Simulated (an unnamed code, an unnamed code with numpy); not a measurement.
## InP (2H polytype, cell built by hand): Seebeck coefficient, 300 K against p-type doping, fitted and tested on a withheld row

System: InP (2H polytype, cell built by hand), 2 In and 2 P in the cell, space group P6_3mc. Cell as run: a = 4.170, b = 4.170, c = 6.844 Å, angles 90.0, 90.0, 120.0°, 4 atoms. From the study “Carriers in InP (2H polytype, cell built by hand)”.

Method: DFT r2SCAN, scalar-relativistic, plane waves, PAW; PAW set soft_1 (unnamed code). Settings shared by all rows: cutoff 500 eV. Semilocal functionals usually give gaps that are too small, and light masses that are too light along with them. Spin–orbit coupling is left out, which can shift and split bands of the heavier elements. The cell was built by hand with ideal stacking and relaxed free-standing, without a substrate.

Boltzmann transport in rigid bands with a constant relaxation time, without phonon drag. Mean of the diagonal.

The table, with one value held back:

```
p-type doping (cm⁻³)  Seebeck coefficient, 300 K (μV/K)
            1.000e17                              708.4
            1.000e18                              510.2
            3.000e18                              416.0
            1.000e19                                  ?
            3.000e19                              223.9
            1.000e20                              136.7
            3.000e20                               81.6
            1.000e21                               45.8
```

**Question.** Fit the rows given and predict the Seebeck coefficient, 300 K at p-type doping = 1.000e19 cm⁻³.

**Law.** For a non-degenerate semiconductor the Seebeck coefficient moves by (k/e) ln 10 = 198 μV/K for each decade of carriers, a straight line in log10 n. Only rows with |S| over 200 μV/K (a picked bound, near the onset of degeneracy) and past any maximum of |S| are used. In symbols, S = c0 + c1 log10 n, with Seebeck coefficient, 300 K in μV/K.

**Fit.** Least squares on 4 rows: the means are 18.2385 for log10 n and 464.625 for the value; the sums about the means are Sxx = 3.18153 and Sxy = -622.52. So c1 = Sxy/Sxx = -195.667 and c0 = 464.625 − c1 × 18.2385 = 4033.3.

```
p-type doping (cm⁻³)  log10 n  computed     fit  computed − fit
            1.000e17       17     708.4  706.96            1.44
            1.000e18       18     510.2  511.29           -1.09
            3.000e18   18.477     416.0  417.96           -1.96
            3.000e19   19.477     223.9  222.29            1.61
```

The slope is -196 μV/K a decade, 99 % of the non-degenerate 198.

**Prediction.** At p-type doping = 1.000e19 cm⁻³, log10 n = 19, so the law predicts 315.63 μV/K. The computed value is 313.8 μV/K, 1.83 below the prediction (0.6 % of it). The row lies between fitted rows, so this is an interpolation. The miss is about equal to the rms residual of the fit, 1.56.

Wall times in the study that this comes from, which may hold more runs than are used here (unnamed code, r2SCAN, InP, 4 atoms, k-mesh 6×6×4, cutoff 500 eV), all on 4 threads of Intel Xeon at 2.50GHz (Skylake/Cascade Lake), shared host:

| run | dense mesh | runs | wall time |
| --- | --- | --- | --- |
| SCF | – | 1 | 6.5 s |
| cell relaxation | – | 2 | 22 to 25 s each |
| SCF, dense-mesh levels and bands, from a saved state | 18×18×8 | 1 | 35 s |
| SCF and states at listed k-points, from a saved state | – | 2 | 8.5 to 26 s each |

Each time is that of one step. Some steps read the files of earlier runs, which need not all be listed here.

[Launcher and loader lines and one remark on files are left out of these logs.]

[Logs are printed without paths, hosts, clocks, repeated set-up lines and the standing remarks that a program may print on its own settings, such as how far it seeks lower states.]

[Hosts, paths, dates, database ids (printed as entryN), source tags and the programs' standing remarks are cut or masked in the printed files.]
